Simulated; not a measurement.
**Simulated STM of Au(100)-(3x1)-Sb, bridge site**

Wanted: filled- and empty-state images of Au(100)-(3x1)-Sb, bridge site.

Calculated with an electronic-structure code; plane-wave DFT, r2SCAN, built-in PAW, in the first sound run; inputs show where later runs differ.

Most raw output is cut from this account.

**1. Set-up**

The cell holds 13 atoms: 12 Au and 1 Sb. Its edges and angles: a = 8.655 Å, b = 2.885 Å, c = 25.525 Å, α = 90.0°, β = 90.0°, γ = 90.0°. Vacuum lies along c.

**2. Relaxing the slab**

The structure is relaxed first, because levels and dipoles at a surface follow the positions of the outer atoms.

The input, input.yaml:

```yaml
crystal:
  lattice:
    - [8.6549870017, 0.0, 0.0]
    - [0.0, 2.8849956672, 0.0]
    - [0.0, 0.0, 25.5250363823]
  atoms:
    - { symbol: Au, position: [0.16666667, 0.5, 0.3330063814] }
    - { symbol: Au, position: [0.5, 0.5, 0.3330063814] }
    - { symbol: Au, position: [0.83333333, 0.5, 0.3330063814] }
    - { symbol: Au, position: [0.0, 0.0, 0.4129279129] }
    - { symbol: Au, position: [0.33333333, 0.0, 0.4129279129] }
    - { symbol: Au, position: [0.66666667, 0.0, 0.4129279129] }
    - { symbol: Au, position: [0.16666667, 0.5, 0.4928494444] }
    - { symbol: Au, position: [0.5, 0.5, 0.4928494444] }
    - { symbol: Au, position: [0.83333333, 0.5, 0.4928494444] }
    - { symbol: Au, position: [0.0, 0.0, 0.572770976] }
    - { symbol: Au, position: [0.33333333, 0.0, 0.572770976] }
    - { symbol: Au, position: [0.66666667, 0.0, 0.572770976] }
    - { symbol: Sb, position: [0.1666666667, 0.0, 0.6669936186] }
kpoints:
  mp_grid: { grid: [4, 10, 1] }
hamiltonian:
  xc: r2scan
scf:
  occupations: { method: fermi_dirac, width: 0.1 }
  convergence: { dr2_threshold: 1.0e-08 }
efield:
  axis: 3
  dipole_correction: true
  ramp_position: 0.97
  ramp_width: 0.06
relax:
  f_tol: 0.015
  max_steps: 90
  constraints: [{ sites: [0, 1, 2, 3, 4, 5] }]
output:
  write_potential: true
  write_density: true
  volumetric_format: npy
```

Run with:

```sh
$ dft run input.yaml --threads 4 --pin off --max-ram 12288MiB --backend cpu --events-out ev --progress --plain --runs-dir out
```

Wall time 9.5 min (4 threads of Arm Neoverse V1, shared host); peak memory 4.6 GiB; 38 min of CPU time.

Relaxation path:

| step | energy less that of the first step (eV) | largest force component (eV/Å) |
| --- | --- | --- |
| 1 | 0.0000 | 0.8560 |
| 2 | -0.2165 | 0.2490 |
| 3 | -0.2286 | 0.0856 |
| 4 | -0.2297 | 0.0130 |

The run keeps the 4 symmetry operations that it works with, so distortions that break them were not tested.

The atoms that moved most (Å):

| atom | dx | dy | dz | length |
| --- | --- | --- | --- | --- |
| Au11 | 0.132 | 0.000 | 0.194 | 0.234 |
| Au10 | -0.132 | 0.000 | 0.194 | 0.234 |
| Au7 | 0.000 | 0.000 | 0.104 | 0.104 |
| Sb13 | 0.000 | 0.000 | -0.075 | 0.075 |
| Au12 | 0.000 | 0.000 | 0.060 | 0.060 |
| Au9 | 0.029 | 0.000 | 0.048 | 0.056 |
| Au8 | -0.029 | 0.000 | 0.048 | 0.056 |

Numbers from this step:

- energy at zero smearing: -164458.3429 eV
- work function, upper face: 4.411 eV
- work function, lower face: 5.083 eV
- dipole along the normal: 0.09275 e·Å
- step between the vacuum levels: -0.6721 eV

The relaxation took 4 steps and lowered the energy by 0.23 eV; the largest force on the free atoms ends at 0.013 eV/Å.

The work function of the upper face is 4.41 eV.

**3. Images and spectra**

This step: plane-wave DFT, r2SCAN, built-in PAW; Tersoff-Hamann images.

In the Tersoff-Hamann model the current follows the density of the states between the Fermi level and the bias, at the tip's place. That density is a faint tail, so the mesh is dense, empty bands are added and converged tightly, and narrow windows give the spectrum.

The input, input.yaml:

```yaml
crystal:
  lattice:
    - [8.6549870017, 0.0, 0.0]
    - [0.0, 2.8849956672, 0.0]
    - [0.0, 0.0, 25.5250363823]
  atoms:
    - { symbol: Au, position: [0.1666666667, 0.5, 0.3330063814] }
    - { symbol: Au, position: [0.5000000017, 0.5, 0.3330063814] }
    - { symbol: Au, position: [0.8333333317, 0.5, 0.3330063814] }
    - { symbol: Au, position: [1.7e-09, 0.0, 0.4129279129] }
    - { symbol: Au, position: [0.3333333317, 0.0, 0.4129279129] }
    - { symbol: Au, position: [0.6666666667, 0.0, 0.4129279129] }
    - { symbol: Au, position: [0.1666666667, 0.5, 0.4969421451] }
    - { symbol: Au, position: [0.4965963457, 0.5, 0.4947230568] }
    - { symbol: Au, position: [0.8367369876, 0.5, 0.4947230568] }
    - { symbol: Au, position: [-0.0152222705, 0.0, 0.5803627004] }
    - { symbol: Au, position: [0.3485556038, 0.0, 0.5803627004] }
    - { symbol: Au, position: [0.6666666667, 0.0, 0.5751118615] }
    - { symbol: Sb, position: [0.1666666667, 0.0, 0.6640719593] }
kpoints:
  mp_grid: { grid: [8, 20, 1] }
hamiltonian:
  xc: r2scan
scf:
  occupations: { method: fermi_dirac, width: 0.05 }
  convergence: { dr2_threshold: 1.0e-09 }
  n_extra_bands: 26
efield:
  axis: 3
  dipole_correction: true
  ramp_position: 0.97
  ramp_width: 0.06
output:
  band_densities:
    - { e_range: [-0.1, 0] }
    - { e_range: [-0.5, 0] }
    - { e_range: [-1.0, 0] }
    - { e_range: [0, 0.1] }
    - { e_range: [0, 0.5] }
    - { e_range: [0, 1.0] }
    - { e_range: [-2.0, -1.8] }
    - { e_range: [-1.8, -1.6] }
    - { e_range: [-1.6, -1.4] }
    - { e_range: [-1.4, -1.2] }
    - { e_range: [-1.2, -1.0] }
    - { e_range: [-1.0, -0.8] }
    - { e_range: [-0.8, -0.6] }
    - { e_range: [-0.6, -0.4] }
    - { e_range: [-0.4, -0.2] }
    - { e_range: [-0.2, 0.0] }
    - { e_range: [0.0, 0.2] }
    - { e_range: [0.2, 0.4] }
    - { e_range: [0.4, 0.6] }
    - { e_range: [0.6, 0.8] }
    - { e_range: [0.8, 1.0] }
    - { e_range: [1.0, 1.2] }
    - { e_range: [1.2, 1.4] }
    - { e_range: [1.4, 1.6] }
    - { e_range: [1.6, 1.8] }
    - { e_range: [1.8, 2.0] }
  band_residual_tolerance: 0.0001
  dos: { projected: true, e_range: [-5, 4] }
  write_potential: true
  write_density: true
  volumetric_format: npy
```

Wall time 11 min (4 threads); peak memory 7.7 GiB.

This step gave:

```yaml
energy_at_zero_smearing: -164458.4044 eV
work_function_upper_face: 4.407 eV
work_function_lower_face: 5.105 eV
dipole_along_the_normal: 0.09634 e·Å
decay_constant_at_minus_0p1_v: 1.296 Å⁻¹
decay_constant_at_minus_0p5_v: 1.243 Å⁻¹
decay_constant_at_minus_1_v: 1.260 Å⁻¹
decay_constant_at_plus_0p1_v: 1.241 Å⁻¹
decay_constant_at_plus_0p5_v: 1.207 Å⁻¹
decay_constant_at_plus_1_v: 1.202 Å⁻¹
step_between_the_vacuum_levels: -0.6982 eV
```

Tip height over the top atom over a1 and a2. Constant current at the density 6.080e-08 e/Å^3, sample bias +0.1 V.

Values in Å, 12 rows by 16 columns, each cell a mean:
```
5.20 5.29 5.34 5.34 5.29 5.18 5.01 4.79 4.44 4.10 3.85 3.97 4.30 4.66 4.92 5.11
5.19 5.29 5.34 5.33 5.28 5.17 5.00 4.78 4.43 4.09 3.84 3.96 4.29 4.65 4.91 5.10
5.18 5.27 5.32 5.32 5.27 5.15 4.98 4.76 4.42 4.08 3.83 3.95 4.28 4.63 4.90 5.08
5.16 5.25 5.30 5.30 5.25 5.13 4.97 4.75 4.40 4.06 3.81 3.93 4.26 4.62 4.88 5.07
5.15 5.24 5.29 5.29 5.24 5.12 4.95 4.73 4.38 4.04 3.79 3.91 4.24 4.60 4.87 5.05
5.14 5.23 5.28 5.28 5.23 5.11 4.94 4.73 4.38 4.04 3.79 3.91 4.23 4.59 4.86 5.04
5.14 5.23 5.28 5.28 5.23 5.12 4.95 4.73 4.38 4.04 3.79 3.91 4.24 4.60 4.86 5.05
5.15 5.25 5.30 5.29 5.24 5.13 4.96 4.74 4.39 4.05 3.80 3.92 4.25 4.61 4.87 5.06
5.17 5.26 5.31 5.31 5.26 5.14 4.97 4.76 4.41 4.07 3.82 3.94 4.27 4.62 4.89 5.07
5.18 5.28 5.33 5.33 5.28 5.16 4.99 4.77 4.42 4.09 3.84 3.96 4.28 4.64 4.91 5.09
5.20 5.29 5.34 5.34 5.29 5.17 5.00 4.79 4.44 4.10 3.85 3.97 4.30 4.65 4.92 5.10
5.20 5.30 5.35 5.34 5.29 5.18 5.01 4.79 4.44 4.11 3.85 3.98 4.30 4.66 4.92 5.11
```
Columns: a1 from 0 to 0.984; rows upwards: a2 from 0 to 0.958.

Tip height over the top atom over a1 and a2. Constant current at the density 4.377e-07 e/Å^3, sample bias +0.5 V.

Ten even steps from '_' (3.86 Å) to '@' (5.35 Å):
```
%%@@@@@@@@@@@@%%%%##++==::..____..--++**##%%
%%@@@@@@@@@@@@%%%%##++==::..____..--++**##%%
%%@@@@@@@@@@@@%%%%##++==::..____..--++**##%%
%%@@@@@@@@@@@@%%##**++==::..____..--++**##%%
%%@@@@@@@@@@@@%%##**++==::______..--++**##%%
%%@@@@@@@@@@@@%%##**++==::______..--++**##%%
%%@@@@@@@@@@@@%%##**++==::______..--==**##%%
%%@@@@@@@@@@@@%%##**++==::______..--==**##%%
%%@@@@@@@@@@@@%%##**++==::______..--==**##%%
%%@@@@@@@@@@@@%%##**++==::______..--==**##%%
%%@@@@@@@@@@@@%%##**++==::______..--==**##%%
%%@@@@@@@@@@@@%%##**++==::______..--==**##%%
%%@@@@@@@@@@@@%%##**++==::______..--==**##%%
%%@@@@@@@@@@@@%%##**++==::______..--==**##%%
%%@@@@@@@@@@@@%%##**++==::______..--==**##%%
%%@@@@@@@@@@@@%%##**++==::______..--==**##%%
%%@@@@@@@@@@@@%%##**++==::______..--==**##%%
%%@@@@@@@@@@@@%%##**++==::______..--++**##%%
%%@@@@@@@@@@@@%%##**++==::______..--++**##%%
%%@@@@@@@@@@@@%%##**++==::..____..--++**##%%
%%@@@@@@@@@@@@%%%%##++==::..____..--++**##%%
%%@@@@@@@@@@@@%%%%##++==::..____..--++**##%%
%%@@@@@@@@@@@@%%%%##++==::..____..--++**##%%
%%@@@@@@@@@@@@%%%%##++==::..____..--++**##%%
```
Columns: a1 from 0 to 0.984; rows upwards: a2 from 0 to 0.958.

Tip height over the top atom over a1 and a2. Constant current at the density 8.618e-07 e/Å^3, sample bias +1 V.

Ten even steps from '_' (3.82 Å) to '@' (5.36 Å):
```
%%@@@@@@@@@@@@%%%%##++==::..____::--++**##%%
%%@@@@@@@@@@@@%%%%##++==::..____::--++**##%%
%%@@@@@@@@@@@@%%%%##++==::..____..--++**##%%
%%@@@@@@@@@@@@%%%%##++==::..____..--++**##%%
%%@@@@@@@@@@@@%%##**++==::..____..--++**##%%
%%@@@@@@@@@@@@%%##**++==::..____..--++**##%%
%%@@@@@@@@@@@@%%##**++==::______..--++**##%%
%%@@@@@@@@@@@@%%##**++==::______..--==**##%%
%%@@@@@@@@@@@@%%##**++==::______..--==**##%%
%%@@@@@@@@@@@@%%##**++==::______..--==**##%%
%%@@@@@@@@@@@@%%##**++==::______..--==**##%%
%%@@@@@@@@@@@@%%##**++--::______..--==**##%%
%%@@@@@@@@@@@@%%##**++==::______..--==**##%%
%%@@@@@@@@@@@@%%##**++==::______..--==**##%%
%%@@@@@@@@@@@@%%##**++==::______..--==**##%%
%%@@@@@@@@@@@@%%##**++==::______..--==**##%%
%%@@@@@@@@@@@@%%##**++==::______..--++**##%%
%%@@@@@@@@@@@@%%##**++==::..____..--++**##%%
%%@@@@@@@@@@@@%%##**++==::..____..--++**##%%
%%@@@@@@@@@@@@%%%%##++==::..____..--++**##%%
%%@@@@@@@@@@@@%%%%##++==::..____..--++**##%%
%%@@@@@@@@@@@@%%%%##++==::..____::--++**##%%
%%@@@@@@@@@@@@%%%%##++==::..____::--++**##%%
%%@@@@@@@@@@@@%%%%##++==::..____::--++**##%%
```
Columns: a1 from 0 to 0.984; rows upwards: a2 from 0 to 0.958.

Tip height over the top atom over a1 and a2. Constant current at the density 3.283e-07 e/Å^3, sample bias -0.5 V.

Ten even steps from '0' (3.51 Å) to '9' (5.37 Å):
```
8999999887643100235678
8999999887642100235678
8999999887642100235678
8999999887642100235678
8999999887642100235678
8999999887642100235678
8999999887542100235678
8999999887542100235678
8999999887542100135678
8999999887542100135678
8999999887542100135678
8999999887542000135678
8999999887542100135678
8999999887542100135678
8999999887542100135678
8999999887542100235678
8999999887542100235678
8999999887642100235678
8999999887642100235678
8999999887642100235678
8999999887642100235678
8999999887642100235678
8999999887643100235678
8999999887643100235678
```
Columns: a1 from 0 to 0.984; rows upwards: a2 from 0 to 0.958.

Density over a1 and a2. Constant height 5 Å over the top atom, sample bias -0.5 V.

Values in units of 1e-7 e/Å³, 12 rows by 16 columns, each cell a mean:
```
5.3 7.1 8.3 8.2 7.0 4.9 3.1 1.7 0.8 0.4 0.3 0.3 0.6 1.3 2.5 4.0
5.2 7.0 8.1 8.1 6.9 4.9 3.0 1.7 0.8 0.4 0.3 0.3 0.6 1.3 2.4 4.0
5.1 6.8 7.9 7.8 6.7 4.7 3.0 1.7 0.8 0.4 0.3 0.3 0.6 1.2 2.4 3.9
4.9 6.6 7.7 7.6 6.5 4.6 2.9 1.7 0.8 0.4 0.3 0.3 0.6 1.2 2.3 3.8
4.8 6.4 7.5 7.4 6.3 4.5 2.8 1.6 0.7 0.4 0.3 0.3 0.6 1.2 2.3 3.7
4.8 6.3 7.4 7.3 6.2 4.5 2.8 1.6 0.7 0.4 0.3 0.3 0.6 1.2 2.2 3.7
4.8 6.4 7.4 7.3 6.3 4.5 2.8 1.6 0.7 0.4 0.3 0.3 0.6 1.2 2.3 3.7
4.9 6.5 7.5 7.5 6.4 4.6 2.9 1.6 0.7 0.4 0.3 0.3 0.6 1.2 2.3 3.7
5.0 6.7 7.8 7.7 6.6 4.7 2.9 1.7 0.8 0.4 0.3 0.3 0.6 1.2 2.3 3.8
5.2 6.9 8.0 8.0 6.8 4.8 3.0 1.7 0.8 0.4 0.3 0.3 0.6 1.3 2.4 3.9
5.3 7.0 8.2 8.2 6.9 4.9 3.0 1.7 0.8 0.4 0.3 0.3 0.6 1.3 2.4 4.0
5.3 7.1 8.3 8.2 7.0 5.0 3.1 1.7 0.8 0.4 0.3 0.3 0.6 1.3 2.5 4.0
```
Columns: a1 from 0 to 0.984; rows upwards: a2 from 0 to 0.958.

Table of local density of states 4 A over the top atom by energy, zero at the Fermi level; values in e/(Å³ eV):

| energy (eV) | mean over the cell | over Sb (atom 13) | over Au (atom 10) |
| --- | --- | --- | --- |
| -1.90 | 2.1e-6 | 6.3e-6 | 3.1e-6 |
| -1.70 | 2.5e-6 | 6.6e-6 | 3.6e-6 |
| -1.50 | 3.3e-6 | 8.5e-6 | 4.7e-6 |
| -1.30 | 6.8e-6 | 2.0e-5 | 9.3e-6 |
| -1.10 | 3.1e-6 | 8.5e-6 | 4.9e-6 |
| -0.90 | 5.4e-6 | 1.6e-5 | 7.8e-6 |
| -0.70 | 4.7e-6 | 1.5e-5 | 7.5e-6 |
| -0.50 | 7.8e-6 | 2.2e-5 | 1.1e-5 |
| -0.30 | 7.6e-6 | 2.3e-5 | 1.1e-5 |
| -0.10 | 9.8e-6 | 3.3e-5 | 1.6e-5 |
| -0.05 | 6.6e-6 | 2.3e-5 | 1.1e-5 |
| 0.05 | 7.0e-6 | 2.1e-5 | 1.2e-5 |
| 0.10 | 9.9e-6 | 2.8e-5 | 1.6e-5 |
| 0.30 | 1.0e-5 | 3.1e-5 | 1.5e-5 |
| 0.50 | 9.6e-6 | 3.4e-5 | 1.7e-5 |
| 0.70 | 1.1e-5 | 2.9e-5 | 1.7e-5 |
| 0.90 | 6.1e-6 | 1.9e-5 | 9.6e-6 |
| 1.10 | 2.7e-5 | 8.2e-5 | 4.4e-5 |
| 1.30 | 2.2e-5 | 6.5e-5 | 3.4e-5 |
| 1.50 | 2.2e-5 | 5.6e-5 | 3.2e-5 |
| 1.70 | 1.5e-5 | 4.6e-5 | 2.5e-5 |
| 1.90 | 5.1e-5 | 1.2e-4 | 7.3e-5 |

States from 0 to 1 eV. Planar mean of the window's density against height over the top atom:

| height over the top atom (Å) | planar mean of the window's density (e/Å³) |
| --- | --- |
| 1.50 | 0.00337 |
| 1.75 | 0.00200 |
| 2.00 | 0.00114 |
| 2.25 | 6.4e-4 |
| 2.50 | 3.5e-4 |
| 2.75 | 1.9e-4 |
| 3.00 | 1.0e-4 |
| 3.25 | 5.7e-5 |
| 3.50 | 3.1e-5 |
| 3.75 | 1.7e-5 |
| 4.00 | 9.3e-6 |
| 4.25 | 5.1e-6 |
| 4.50 | 2.8e-6 |
| 4.75 | 1.6e-6 |
| 5.00 | 8.6e-7 |
| 5.25 | 4.8e-7 |
| 5.50 | 2.7e-7 |
| 5.75 | 1.5e-7 |
| 6.00 | 8.4e-8 |
| 6.25 | 4.7e-8 |
| 6.50 | 2.7e-8 |
| 6.75 | 1.5e-8 |
| 7.00 | 8.6e-9 |

Projected DOS per atom over height of the atomic layer and energy from the Fermi level. Layers: Au3 Au3 Au3 Au3 Sb from below.

Values in states/eV, 22 rows by 5 columns, each cell a mean:
```
0.12 0.11 0.12 0.16 0.28
0.20 0.18 0.18 0.25 0.33
0.29 0.22 0.22 0.23 0.32
0.25 0.22 0.21 0.22 0.51
0.18 0.22 0.21 0.17 0.28
0.18 0.19 0.19 0.15 0.34
0.18 0.21 0.18 0.17 0.74
0.20 0.22 0.22 0.18 0.60
0.22 0.21 0.18 0.21 0.67
0.26 0.23 0.22 0.24 0.89
0.26 0.24 0.22 0.26 0.65
0.25 0.23 0.22 0.24 0.55
0.31 0.26 0.26 0.30 0.76
0.52 0.31 0.30 0.42 0.52
1.78 1.64 1.27 0.90 0.52
2.70 2.53 2.18 1.68 0.46
3.17 2.05 1.95 2.21 0.48
2.61 1.32 2.18 2.23 0.52
3.07 1.58 2.00 2.75 0.69
2.34 1.38 1.54 2.81 0.67
2.61 2.78 2.61 2.73 0.59
1.56 1.97 2.20 2.21 0.48
```
Columns: height of the atomic layer (Å) from 8.5 to 17.0; rows upwards: energy from the Fermi level (eV) from -4.97 to 3.92.

Band density in the ca plane at fractional y = 0.000, with atoms of Au and Sb within 0.2 Å of it.

Ten steps, logarithmic in the rise over the least value, from '0' (0.00 × 1e-2 Å⁻³) to '9' (1.66 × 1e-2 Å⁻³), each cell a mean:
```
23333468765433335789974555543210000000000000
34444455555433445676654444332100000000000000
44444444454444444555544332211000000000000000
45544444444444444444443321100000000000000000
44444444444444433344443211000000000000000000
34444455543333333466654311000000000000000000
33333467763333223688754321000000000000000000
23333468863332223588654321000000000000000000
33333467763333323678754321000000000000000000
44444455543344333455554311000000000000000000
45544444444444433344443211000000000000000000
45544444444444444444443321100000000000000000
44444444454444444555554332211000000000000000
33433466665433345677664444332110000000000000
23333468865433334789984566554321000000000000
23333478864433333578974677765431000000000000
33333466654444332356646788887532100000000000
44443344444444443244456767787642100000000000
44443333444444443233456668778653100000000000
44443333444444443233456668778653100000000000
44443344544444432244446777787642100000000000
33333466764444332356755788886532100000000000
23333468864433333678984677765421000000000000
```
Columns run along c (16.0 Å, from fractional 0.31 to 0.94 of the cell), rows up along a (8.7 Å). Atoms in or near the plane, at fractional coordinates: Au at (0.41, 0.00), Au at (0.41, 0.33), Au at (0.41, 0.67), Au at (0.58, 0.98), Au at (0.58, 0.35), Au at (0.58, 0.67), Sb at (0.66, 0.17).

Band density in the ca plane at fractional y = 0.000, with atoms of Au and Sb within 0.2 Å of it.

Ten steps, logarithmic in the rise over the least value, from '0' (0.000 Å⁻³) to '9' (0.075 Å⁻³), each cell a mean:
```
33333578875433345789874444443210000000000000
34333466664333345678754433321100000000000000
44443344443334444556554322110000000000000000
44443333333344444444444321100000000000000000
44443344444344433445554321000000000000000000
34433456654433333577765321000000000000000000
33333467765433323688765431000000000000000000
33333478865433223789765431000000000000000000
33333467764433323688765421000000000000000000
44433456554443333566665321000000000000000000
44443344443344433345554321000000000000000000
44443333433344444444444321100000000000000000
44433345544333445566654322111000000000000000
33333467765333345788764433322100000000000000
33334578875433345789974455543210000000000000
33334678875433334578984566665421000000000000
43333567765433333467755677776532100000000000
44433455544434443445446666677542100000000000
44433344444344444334456667667642100000000000
44433344444344444344456667677642100000000000
44333455554434443455546666677542100000000000
33334577765433333467755677776432100000000000
33334678876433334679984566654321000000000000
```
Columns run along c (16.0 Å, from fractional 0.31 to 0.94 of the cell), rows up along a (8.7 Å). Atoms in or near the plane, at fractional coordinates: Au at (0.41, 0.00), Au at (0.41, 0.33), Au at (0.41, 0.67), Au at (0.58, 0.98), Au at (0.58, 0.35), Au at (0.58, 0.67), Sb at (0.66, 0.17).

(Continued in part 2 of 2.)

[Logs are printed without paths, hosts, clocks, repeated set-up lines and the standing remarks that a program may print on its own settings, such as how far it seeks lower states.]

[Hosts, paths, dates, database ids (printed as entryN), source tags and the programs' standing remarks are cut or masked in the printed files.]
